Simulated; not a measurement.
# Hybrid functionals on glassy nearly rigid 77ZrO2-23SiO2 (mol %) at 1800 K (90 atoms), part 3 of 3

What does exact exchange change in glassy nearly rigid 77ZrO2-23SiO2 (mol %) at 1800 K (90 atoms)?

Kohn-Sham DFT, PBE, PAW (set soft_2), plane waves.

The cell: 23 Zr, 7 Si and 60 O. The network of bonds at the start is that of the classical potential that made the cell. Sampling is at Γ alone, for a cell whose shortest periodic width is 11 Å.

So far. Step 6 (Functional PBE0): Forces differ from the reference by 177 meV/Å r.m.s., 9.4 % of their size; the pressure by -5.2 GPa and the gap by +2.2 eV. It took 8 min and 21 cycles; the reference's time can't be set against it, since the two runs asked for unlike analyses. Step 7 (Functional PBEsol): Forces differ from the reference by 66 meV/Å r.m.s., 3.5 % of their size; the pressure by -4.6 GPa and the gap by -0.029 eV.

### 8. Functional B3LYP

B3LYP mixes in a fifth of exact exchange at all ranges, with LYP correlation.

This step: Kohn-Sham DFT, B3LYP, PAW (set soft_2), plane waves.

The input, input.yaml:

```yaml
crystal:
  lattice:
    - [10.716, 0.0, 0.0]
    - [0.0, 10.716, 0.0]
    - [0.0, 0.0, 10.716]
  atoms:
    [... the 90 atom lines of step 2 ...]
kpoints:
  mp_grid: { grid: [1, 1, 1] }
hamiltonian:
  xc: b3lyp
scf:
  occupations: { method: fermi_dirac, width: 0.155 }
output:
  forces: true
  stress: true
  populations: true
  dos:
    method: { smearing: { sigma: 0.08 } }
    de: 0.1
    projected: { site_lists: { O: [O], Si: [Si], Zr: [Zr] } }
  eigenvalues: true
```

The run is started by

```console
$ dft run input.yaml --threads 4 --pin off --max-ram 8192MiB --backend cpu --events-out ev --progress --plain --runs-dir out
```

Numbers of over 12 decimals in the logs are rounded to 6 here.

Log:

```text
[...]
Crystal: 90 atoms, lattice volume = 1230.547 Å³
Basis set: ecut = 420 eV, 23871 PW (Γ), exchange–correlation on 144×144×144 points (8 copies of the dense FFT grid, shifted against one another)
Bands: 430, of which v1, the nominal top of the filled ones, is band 332 counted from 1 (331 counted from 0)
Symmetry: 1 space group operations
[...]
k-points: 1
[...]
SCF iter   1: F=—  HF=-135209.828806 eV  |F-HF|=—  |Δ(HF+E_count)|=         —  Δρ=1.91e-2  dr2=3.47e0  ethr=1.77e-3  ⟨swp⟩=6.0  Hψ=1934  notcnv=0
[...]
SCF iter   5: F=—  HF=-135209.014464 eV  |F-HF|=—  |Δ(HF+E_count)|=   3.53e-4  Δρ=6.28e-4  dr2=2.17e-3  ethr=2.56e-6  ⟨swp⟩=3.0  Hψ=858  notcnv=0
SCF iter   6: F=-135209.015295 eV  HF=-135209.015292 eV  |F-HF|=3.34e-6  |Δ(HF+E_count)|=   8.28e-4  Δρ=2.67e-4  dr2=4.95e-4  ethr=3.27e-7  ⟨swp⟩=3.0  Hψ=940  notcnv=0
SCF 1 stopped early in 6 iterations: F = -135209.015295 eV  dr2 = 4.95e-4
[...]
Frozen-core exchange: fock
SCF iter   1: F=—  HF=-135271.210088 eV  |F-HF|=—  |Δ(HF+E_count)|=         —  Δρ=1.17e-2  dr2=3.08e0  ethr=7.45e-7  ⟨swp⟩=9.0  Hψ=2158  notcnv=0
[...]
SCF iter   7: F=—  HF=-135270.552792 eV  |F-HF|=—  |Δ(HF+E_count)|=   1.23e-3  Δρ=1.68e-4  dr2=3.41e-4  ethr=7.45e-7  ⟨swp⟩=3.0  Hψ=848  notcnv=0
SCF iter   8: F=-135270.552675 eV  HF=-135270.552742 eV  |F-HF|=6.64e-5  |Δ(HF+E_count)|=   5.08e-5  Δρ=7.61e-5  dr2=1.10e-4  ethr=4.64e-8  ⟨swp⟩=4.0  Hψ=1066  notcnv=0
SCF 2 stopped early in 8 iterations: F = -135270.552675 eV  dr2 = 1.10e-4
[...]
hybrid outer 1: dexx = +2.978e-1 eV, tail = 3.33e-4 eV
Frozen-core exchange: fock
SCF iter   1: F=—  HF=-135270.551417 eV  |F-HF|=—  |Δ(HF+E_count)|=         —  Δρ=8.67e-5  dr2=8.28e-5  ethr=2.51e-7  ⟨swp⟩=12.0  Hψ=1190  notcnv=0
[...]
SCF iter   6: F=—  HF=-135270.551411 eV  |F-HF|=—  |Δ(HF+E_count)|=   1.71e-7  Δρ=3.13e-6  dr2=9.26e-8  ethr=1.79e-11  ⟨swp⟩=8.0  Hψ=1214  notcnv=0  defer=10
SCF iter   7: F=-135270.551411 eV  HF=-135270.551411 eV  |F-HF|=2.65e-9  |Δ(HF+E_count)|=   1.60e-8  Δρ=6.75e-7  dr2=4.87e-9  ethr=1.33e-11  ⟨swp⟩=6.0  Hψ=883  notcnv=0  defer=2
SCF 3 converged in 7 iterations: F = -135270.551411 eV  dr2 = 4.87e-9
[...]
Free energy (F): -135270.551411 eV
Frozen-core exchange: fock
[...]
Internal energy: -135270.551393 eV  (E = F + TS)
E sigma→0 (E₀):  -135270.551402 eV
Entropy (-TS):   -0.000018 eV (-0.000 meV/atom)
Fermi energy:    8.682417 eV
[...]
Σ components = -135270.551411   (vs F -135270.551411, Δ=-2.91e-11)
--- Forces (eV/Å), atoms counted from 1 ---
  atom   1  Zr    -0.51458877     2.24427873    -2.44123297
  atom   2  Zr    -0.02021557     1.44125281     2.23693068
  atom   3  Zr     0.35528920    -2.11959987     0.71971111
  atom   4  Zr     3.10384173     0.70903313    -0.84314153
[...]
atom  90  O     -1.67055584     0.01665115     1.34408977
  max |Σ_I F_I| component: 1.79e-4 eV/Å
--- Stress (GPa, compression-positive) ---
       -3.085227       2.269114       3.630761
        2.269113      -2.840657      -0.744198
        3.630763      -0.744198      -3.258898
  P = ⅓ Tr σ = -3.0616 GPa (-30.616 kbar)
--- Band table (eV) ---
[...]
--- Löwdin populations: 90 sites ---
  site symbol       q [e]
     0     Zr     10.4242
     1     Zr     10.2579
     2     Zr     10.2912
[...]
89      O      6.7080
  spilling = 0.006338 (of n_electrons = 664.000000)
```

It took 7.2 min on 4 threads of Arm Neoverse V2, shared host; peak memory 4.5 GiB.

Forces differ from the reference by 173 meV/Å r.m.s., 9.2 % of their size; the pressure by -1.2 GPa and the gap by +1.8 eV. It took 7.2 min and 21 cycles; the reference's time can't be set against it, since the two runs asked for unlike analyses.

### 9. Other settings

Changed here: scf.algorithm = "direct_min", scf.occupations.method = "tetrahedron" and scf.occupations.width removed.

This step: Kohn-Sham DFT, PBE, PAW (set soft_2), plane waves.

input.yaml, the sections that differ from step 8:

```yaml
hamiltonian:
  xc: pbe
scf:
  occupations: { method: tetrahedron }
  algorithm: direct_min
output:
  forces: true
  stress: true
  populations: intrinsic
  dos:
    method: { smearing: { sigma: 0.1 } }
    de: 0.1
    projected: { site_lists: { O: [O], Si: [Si], Zr: [Zr] } }
  eigenvalues: true
# crystal, kpoints: as in step 8
```

Log:

```text
Warning: scf.occupations.method: one k-point leaves the tetrahedra no width, so the bands are filled by fermi_dirac at 0.0002 eV. In a gap the Fermi level, from which typed energy windows count, stands in the middle, and a product that sums over its own mesh keeps the tetrahedra and counts from the valence top. [...]
[...]
Crystal: 90 atoms, lattice volume = 1230.547 Å³
Basis set: ecut = 420 eV, 23871 PW (Γ), exchange–correlation on 144×144×144 points (8 copies of the dense FFT grid, shifted against one another)
Bands: 422, of which v1, the nominal top of the filled ones, is band 332 counted from 1 (331 counted from 0)
Symmetry: 1 space group operations
[...]
k-points: 1
[...]
SCF iter   1: F=—  HF=-134839.341707 eV  |F-HF|=—  |Δ(HF+E_count)|=         —  Δρ=4.37e-3  dr2=2.49e-1  ethr=1.77e-3  ⟨swp⟩=6.0  Hψ=1914  notcnv=0
[...]
SCF iter   3: F=—  HF=-134839.336236 eV  |F-HF|=—  |Δ(HF+E_count)|=   5.09e-2  Δρ=1.10e-3  dr2=1.77e-2  ethr=2.03e-6  ⟨swp⟩=14.0  Hψ=2206  notcnv=0  defer=5
eigensolver tolerance schedule calibrated: the retry pair's looser diagonalisation under-reported the residual by θ = 0.24 (0.19/decade); ethr = c·dr2/N_el runs at the constant in force after the calibration composes with the one it found (an armed cap, an earlier calibration), c = 2.7e-2
SCF iter   4: F=—  HF=-134839.332361 eV  |F-HF|=—  |Δ(HF+E_count)|=   3.87e-3  Δρ=3.31e-4  dr2=2.08e-3  ethr=7.26e-7  ⟨swp⟩=12.0  Hψ=1320  notcnv=0  defer=8
[...]
SCF iter   9: F=-134839.331861 eV  HF=-134839.331862 eV  |F-HF|=2.50e-8  |Δ(HF+E_count)|=   7.91e-8  Δρ=1.10e-6  dr2=2.73e-8  ethr=1.54e-11  ⟨swp⟩=6.0  Hψ=966  notcnv=0  defer=8
SCF 1 converged in 9 iterations: F = -134839.331861 eV  dr2 = 2.73e-8
[...]
SCF converged after 9 iterations
[...]
Free energy (F): -134839.331861 eV
[...]
Internal energy: -134839.331861 eV  (E = F + TS)
E sigma→0 (E₀):  -134839.331861 eV
Fermi energy:    8.819848 eV
[...]
Σ components = -134839.331861   (vs F -134839.331861, Δ=0.00e0)
--- Forces (eV/Å), atoms counted from 1 ---
  atom   1  Zr    -0.39763463     2.13996753    -2.18922238
  atom   2  Zr    -0.00126989     1.28023476     2.02722576
  atom   3  Zr     0.26221559    -1.95729778     0.75680165
  atom   4  Zr     2.85877245     0.77373505    -0.79846186
[...]
atom  90  O     -1.54820030     0.09987621     1.22153044
  max |Σ_I F_I| component: 1.31e-4 eV/Å
--- Stress (GPa, compression-positive) ---
       -1.942483       2.085426       3.383654
        2.085427      -1.618458      -0.599540
        3.383653      -0.599540      -1.876170
  P = ⅓ Tr σ = -1.8124 GPa (-18.124 kbar)
--- Band table (eV) ---
[...]
--- intrinsic populations: 90 sites ---
  site symbol       q [e]
     0     Zr     10.5880
     1     Zr     10.4307
     2     Zr     10.4648
[...]
89      O      6.6767
  spilling = 0.000000 (of n_electrons = 664.000000)
```

Wall time 1.9 min (4 threads); peak memory 2 GiB.

Notices of the run: tetrahedra set aside.

The program set the tetrahedra aside and kept another filling, so they aren't tested. Forces differ from the reference by 0.27 meV/Å r.m.s., 0.014 % of their size. It took 1.9 min and 9 cycles; the reference's time can't be set against it, since the two runs asked for unlike analyses.

### 10. The ladder side by side

Differences are against the plane-wave reference (Kohn-Sham DFT, PBE, PAW (set soft_2), plane waves), whose r.m.s. force component is 1.89 eV/Å. Energies are set beside the reference only for runs with its functional, potentials and electron count. Times are for 4 threads of Arm Neoverse V2, shared host. The reference's time includes grids, which some other runs skip.

```csv
run,"Δ force, r.m.s. (meV/Å)",share of r.m.s. force (%),Δ energy (meV/atom),Δ pressure (GPa),Δ gap (eV),cycles,time,host memory (GiB)
reference,-,-,-,-,-,11,26 s,1.7
functional HSE06,176,9.30,-,-5.22,1.47,20,7 min,4.5
functional r2SCAN (500 eV),126,6.68,-,-3.70,0.410,11,56 s,3.5
functional LDA,134,7.10,-,-8.76,-0.0617,12,25 s,1.6
functional PBE0,177,9.36,-,-5.25,2.24,21,8 min,4.6
functional PBEsol,66.3,3.51,-,-4.58,-0.0287,12,27 s,1.7
functional B3LYP,173,9.17,-,-1.25,1.79,21,7.2 min,4.5
"scf.algorithm = "direct_min", scf.occupations.method = "tetrahedron" and scf.occupations.width removed",0.267,0.0141,0.004,-6.0e-4,-7.0e-4,9,1.9 min,2.0
```

### 11. What the reference run shows

The comparisons rest on this run, so its electronic structure is set out here.

Neighbours are counted within 2.82 Å (O-Zr), 2.16 Å (O-Si).

Length of the force by element and coordination:

```csv
element,coordination,atoms,mean length of the force (eV/Å),spread,least,most
O,all,60,2.16,1.66,0.315,7.36
O,2,15,2.80,1.75,0.356,6.86
O,3,41,1.94,1.65,0.315,7.36
O,4,4,2.11,0.389,1.70,2.74
Si,all,7,6.49,2.16,3.09,10.1
Zr,all,23,2.76,0.847,1.03,4.47
Zr,5,2,3.82,0.649,3.17,4.47
Zr,6,17,2.79,0.734,1.03,4.39
Zr,7,3,2.29,0.835,1.22,3.25
Zr,8,1,1.53,0,1.53,1.53
```

Löwdin charges by element and coordination (they lack the spilled electrons, 0.045 e an atom on average):

```csv
element,coordination,atoms,mean charge (e),spread,least,most
O,all,60,-0.699,0.0533,-0.789,-0.607
O,2,15,-0.709,0.0621,-0.787,-0.616
O,3,41,-0.696,0.0493,-0.789,-0.607
O,4,4,-0.698,0.0532,-0.769,-0.642
Si,all,7,1.67,0.0301,1.60,1.71
Zr,all,23,1.49,0.0536,1.37,1.58
Zr,5,2,1.51,0.0251,1.49,1.54
Zr,6,17,1.49,0.0607,1.37,1.58
Zr,7,3,1.50,0.006,1.50,1.51
Zr,8,1,1.51,0,1.51,1.51
```

Density of states as counts of states in windows of 1 eV (from the Fermi level), total and the larger projections:

```csv
from (eV),to (eV),total,O p,Zr d
-10,-9,3.6,2.4,0.2
-9,-8,8.4,5.5,0.6
-8,-7,13.4,9.7,1.5
-7,-6,40.3,29.2,6.4
-6,-5,62.2,46.7,11.5
-5,-4,73.5,59.6,10.0
-4,-3,72.9,63.1,6.6
-3,-2,63.2,57.3,3.9
-2,-1,22.5,20.8,1.1
-1,1,0.0,0.0,0.0
1,2,29.6,3.4,24.3
2,3,55.6,7.1,44.1
3,4,51.2,8.4,36.7
4,5,40.7,6.7,25.8
```

The curve was stored every 0.100 eV, coarse against its broadening of 0.08 eV, so these counts are rough.

Between -26 and -10 eV lie 120 more states.

The stored curve holds about 480 of the 664 electrons; the rest, give or take the few that broadening carries across the Fermi level, lie in deeper levels below its range.

The levels nearest the highest filled one (over half full), pooled over k-points and spins:

```csv
level less the highest filled one (eV),occupation
-0.401,2
-0.338,2
-0.289,2
-0.144,2
-0.0309,2
0,2
2.67,0
2.71,0
2.78,0
2.81,0
2.90,0
2.92,0
```

Valence density in the bc plane at fractional x = 0.129, with atoms of Zr and Si and O within 0.2 Å of it. It is the smooth field of the valence electrons, not physical close to the nuclei.

Values in e/Å³, 13 rows by 16 columns, each cell a mean:
```
0.1 0.1 0.2 0.2 0.1 0.0 0.1 0.2 0.1 0.0 0.0 0.0 0.0 0.1 0.3 0.2
0.2 0.9 3.3 1.2 0.1 0.1 1.6 3.2 0.5 0.1 0.0 0.0 0.0 0.2 0.4 0.3
0.3 1.1 4.0 1.4 0.1 0.1 2.0 3.8 0.6 0.2 0.5 0.3 0.1 0.1 0.1 0.3
0.6 0.2 0.2 0.1 0.0 0.0 0.1 0.2 0.1 0.4 1.8 0.9 0.1 0.1 0.3 1.2
1.9 0.3 0.1 0.1 0.0 0.0 0.1 0.1 0.1 0.2 0.4 0.3 0.1 0.1 0.7 3.8
0.5 0.2 0.4 0.2 0.1 0.0 0.2 0.7 0.3 0.1 0.0 0.0 0.0 0.0 0.1 0.6
0.9 0.4 0.2 0.1 0.1 0.1 0.2 0.4 0.2 0.0 0.0 0.0 0.0 0.0 0.1 0.5
4.8 0.7 0.1 0.1 0.3 0.2 0.1 0.0 0.0 0.0 0.0 0.1 0.3 0.5 0.4 3.1
1.4 0.6 0.3 0.4 1.0 0.5 0.1 0.0 0.0 0.0 0.1 0.3 1.4 2.2 0.6 0.9
0.9 3.1 2.8 0.5 0.4 0.2 0.0 0.0 0.1 0.2 0.2 0.2 0.5 0.8 0.8 0.7
1.0 2.7 2.4 0.6 0.2 0.0 0.0 0.1 1.2 1.9 0.5 0.1 0.1 0.4 3.7 3.5
0.2 0.2 1.2 4.2 1.4 0.1 0.0 0.1 1.4 2.2 0.5 0.0 0.0 0.1 0.8 0.8
0.0 0.1 0.6 2.3 0.9 0.1 0.0 0.1 0.2 0.2 0.1 0.0 0.0 0.0 0.1 0.1
```
Columns run along b (10.7 Å), rows up along c (10.7 Å). Atoms in or near the plane, at fractional coordinates: Zr at (0.11, 0.23), Si at (0.06, 0.55), O at (0.44, 0.83), O at (0.21, 0.08), O at (0.93, 0.18), O at (0.00, 0.41), O at (0.15, 0.83).

Electrostatic potential energy in the bc plane at fractional x = 0.129, with atoms of Zr and Si and O within 0.2 Å of it. With pseudopotentials it is smooth inside the atoms' cores, unlike the true potential.

Values in eV, 13 rows by 16 columns, each cell a mean:
```
 11  13  12  10   9  11  12  12  11  11  12  13  13  13  12  11
  4   3 -18   1  11  12  -3 -17   8  12  13  14  13  12   9   4
  1   1 -23   0  14  14  -6 -23   7  12   9  12  13  11   7   0
  4  11  13  14  14  14  13  11  10   9 -11   3  11  10   8  -3
-16  -1   9  14  14  14  14  12  11   9   6   7  10  11   6 -27
-34 -37  -2  12  14  14  13   8  12  11   9   9  11  12  11   1
-18 -17   4  11  10   9  11  12  14  13  12  11  10  10  11   5
-32   5  11  11   8   4   7  11  13  13  12   8   0  -4   5 -19
 -4   0   1   8   1   7   9  11  12  13  12   5 -20 -34  -4   2
 -9 -37 -34   0   9  12  12  10   7   6   9   8  -2  -7   0   4
 -6 -34 -29   1  12  13  11   5 -16 -26  -3   9  10   9 -24 -23
 10   5  -2 -27  -1  14  12   5 -20 -31  -6   8  11  12   6   6
 13  13   9 -11   5  13  13  11   6   3   7  11  12  13  13  13
```
Columns run along b (10.7 Å; values clipped at the 3rd and 97th percentile), rows up along c (10.7 Å). Atoms in or near the plane, at fractional coordinates: Zr at (0.11, 0.23), Si at (0.06, 0.55), O at (0.44, 0.83), O at (0.21, 0.08), O at (0.93, 0.18), O at (0.00, 0.41), O at (0.15, 0.83).

Mean Löwdin charges: O -0.70, Si +1.67, Zr +1.49 e (they miss 0.61 % of the electrons, so they add up to more than the cell's charge). The largest share in the top eV of filled states is O p (93 % of the projected weight), and in the lowest eV of empty states Zr d (83 % of the projected weight).

### 12. Structure statistics

Bonds and neighbours are counted at the geometry of the runs.

Density 4.39 g/cm³, 13.67 Å³ an atom.

Pair distribution functions g(r), in bins of 0.2 Å:

```csv
r (Å),total,O-O,O-Zr,O-Si,Zr-Zr,Zr-Si,Si-Si
1.40,0.11,0.00,0.00,1.07,0.00,0.00,0.00
1.60,0.81,0.00,0.00,7.85,0.00,0.00,0.00
1.80,0.38,0.00,0.10,3.32,0.00,0.00,0.00
2.00,1.38,0.00,4.06,0.00,0.00,0.00,0.00
2.20,1.61,0.00,4.72,0.00,0.00,0.00,0.00
2.40,0.73,0.68,1.26,0.00,0.00,0.00,0.00
2.60,0.81,1.61,0.26,0.00,0.00,0.00,0.00
2.80,1.13,2.31,0.27,0.14,0.00,0.00,0.00
3.00,1.10,2.06,0.23,0.26,0.62,0.67,2.33
3.20,0.89,1.38,0.24,0.34,0.91,2.08,1.98
3.40,0.90,0.92,0.37,1.40,1.77,2.59,0.00
3.60,0.96,0.84,0.58,0.99,2.89,2.40,0.00
3.80,0.91,0.64,0.77,1.84,1.79,1.52,0.00
4.00,0.99,0.70,1.08,1.37,2.20,0.58,0.00
4.20,1.14,0.79,1.58,1.46,1.05,0.17,3.39
4.40,1.02,0.72,1.52,1.27,0.38,0.47,1.07
4.60,1.07,0.86,1.48,0.89,0.53,1.30,1.83
4.80,1.00,0.97,1.23,0.56,0.88,0.66,1.79
5.00,1.03,1.06,1.16,0.75,0.52,1.23,0.00
5.20,1.12,1.32,1.05,0.90,0.55,1.02,1.46
```

Bonds by pair of elements; cutoffs follow the first minimum of g(r), held within bounds set by covalent radii, and pairs that aren't listed don't count as bonded:

```csv
pair A-B,cutoff (Å),bonds,mean length (Å),spread (Å),shortest (Å),B about A,A about B
O-Zr,2.82,141,2.19,0.181,1.89,2.35,6.13
O-Si,2.16,28,1.64,0.107,1.48,0.467,4
```

How many atoms have how many bonded neighbours:

```csv
element,mean,2,3,4,5,6,7,8
O,2.82,15,41,4,0,0,0,0
Si,4,0,0,7,0,0,0,0
Zr,6.13,0,0,0,2,17,3,1
```

For some of the pairs, g(r) has its first main peak near 2.9 Å (O-O), 2.1 Å (O-Zr), 1.6 Å (O-Si), 3.6 Å (Zr-Zr) and 3.5 Å (Zr-Si). Counting bonds as in the table, 68 % of O atoms have 3, all Si atoms have 4 and 74 % of Zr atoms have 6 bonded neighbours.

A closer look about Zr23, whose charge lies farthest from its element's mean: 10 atoms, nearest first, numbered in the order of the input, with positions taken from that point.

```csv
atom,x,y,z,distance (Å),bonds,Löwdin charge (e),Fx,Fy,Fz (eV/Å)
Zr23,0.00,0.00,0.00,0.00,6,1.37,-1.38,2.82,-0.18
O69,1.06,0.89,1.31,1.91,2,-0.65,0.08,1.26,2.40
O48,1.56,-0.68,-1.12,2.04,3,-0.71,-0.27,-1.61,-0.15
O43,-0.33,-1.88,0.90,2.11,4,-0.64,-1.65,-0.04,0.41
O75,-0.24,1.69,-1.28,2.14,2,-0.75,3.29,-0.40,-1.53
O84,-1.95,0.17,1.15,2.27,3,-0.75,-0.80,-0.30,0.09
O58,-1.20,-1.08,-1.68,2.33,3,-0.71,-1.33,-0.17,-1.05
Zr17,1.62,-2.58,0.24,3.05,6,1.40,-1.60,-2.10,-0.08
Si30,1.30,2.06,-2.09,3.21,4,1.60,-5.04,1.20,2.10
O82,2.00,-1.80,1.94,3.32,3,-0.66,1.26,-0.53,0.79
```

The column of bonds counts only the pairs O-Zr within 2.82 Å, O-Si within 2.16 Å; other neighbours, such as metal atoms beside each other in a compound, aren't counted, and periodic images can show an atom twice.

### 13. What came out

| Item | Value |
| --- | --- |
| free energy per atom | -1498.2148 eV/atom |
| pressure | -1.812 GPa |
| r.m.s. force component | 1.891 eV/Å |
| gap (highest filled to lowest empty level) | 2.667 eV |
| wall time of the 8 DFT runs | 26 min |

In order of size, the gap is 2.60 eV (LDA), 2.64 eV (PBEsol), 2.67 eV (PBE), 3.08 eV (r2SCAN), 4.14 eV (HSE06), 4.46 eV (B3LYP) and 4.91 eV (PBE0). Among the changes of functional, dispersion, potentials or spin set against this reference, functional PBE0 moves the forces most, by 177 meV/Å r.m.s. (9.4 %). The gap changes by +1.47 eV with HSE06.

Filled and empty levels are parted by 2.67 eV (at Γ alone); a semilocal functional tends to put such gaps too low. In a disordered cell it changes from sample to sample, and tail or defect levels can set it. Counting bonds as in the table, 68 % of O atoms have 3, all Si atoms have 4 and 74 % of Zr atoms have 6 bonded neighbours.

Caveats: The force components of 1.9 eV/Å r.m.s. come partly from thermal motion and partly from the difference between the classical potential and DFT. The pressure of -1.8 GPa is that of one thermal frame, in which the classical model's bond lengths enter as well as the volume, without the kinetic term.

[Logs are printed without paths, hosts, clocks, repeated set-up lines and the standing remarks that a program may print on its own settings, such as how far it seeks lower states.]

[Hosts, paths, dates, database ids (printed as entryN), source tags and the programs' standing remarks are cut or masked in the printed files.]
